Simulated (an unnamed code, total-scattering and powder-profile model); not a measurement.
## MoS: G(r) from the structure

Space group Pnma (no. 62), a = 9.6242 Å, b = 3.0861 Å, c = 4.0281 Å.

| site | atom | x | y | z |
| --- | --- | --- | --- | --- |
| 4c | Mo | 0.8927 | 3/4 | 0.8832 |
| 4c | S | 0.1308 | 3/4 | 0.6283 |

A made-up structure: cell and coordinates come from a PBE relaxation of a made-up starting structure.

G(r) = 4πr[ρ(r) − ρ₀] is calculated in real space: each pair gives a Gaussian of variance (Ui + Uj)(1 − δ₂/r² + Qbroad²r²) and weight bi bj/⟨b⟩², damped by exp(−(Qdamp r)²/2) and cut at Qmax. Settings: X-ray weights (bi = Z), Uiso Mo 0.0057, S 0.0071 Å², Qmax 24 Å⁻¹, Qdamp 0.045 Å⁻¹, Qbroad 0.02 Å⁻¹, δ₂ 2.5 Å², r up to 8.0 Å.

Predict G(r) up to 8 Å.

| maximum (Å) | G (Å⁻²) | heaviest pairs near it |
| --- | --- | --- |
| 2.55 | 5.7 | Mo–S 2.513 to 2.584 Å, 6 per Mo on average |
| 3.10 | 1.1 | Mo–Mo 3.086 Å, 2 per Mo on average |
| 4.00 | 4.0 | Mo–Mo 4.025 Å, 4 per Mo on average; Mo–S 3.982 Å, 4 per Mo on average |

Weights bi bj/⟨b⟩² an atom pair: Mo–Mo 2.10, Mo–S 0.80, S–S 0.30.

Further pairs under 3.3 Å, not among the heaviest above: Mo–Mo 2.744 Å, 2 per Mo; S–S 3.086 Å, 2 per S; S–S 3.129 Å, 2 per S.

Maxima of clear prominence from the shortest distance on, r in Å (G in Å⁻²): 2.55 (5.7), 3.10 (1.1), 4.00 (4.0), 5.03 (4.5), 5.72 (5.2), 6.37 (-0.7), 7.34 (1.3).

The run (unnamed code, cell relaxation, PBE, MoS, 8 atoms, k-mesh 3×7×7, cutoff 420 eV) took 51 s on 4 threads of Arm Neoverse V1, shared host.

[A formula made up here can match a known compound.]
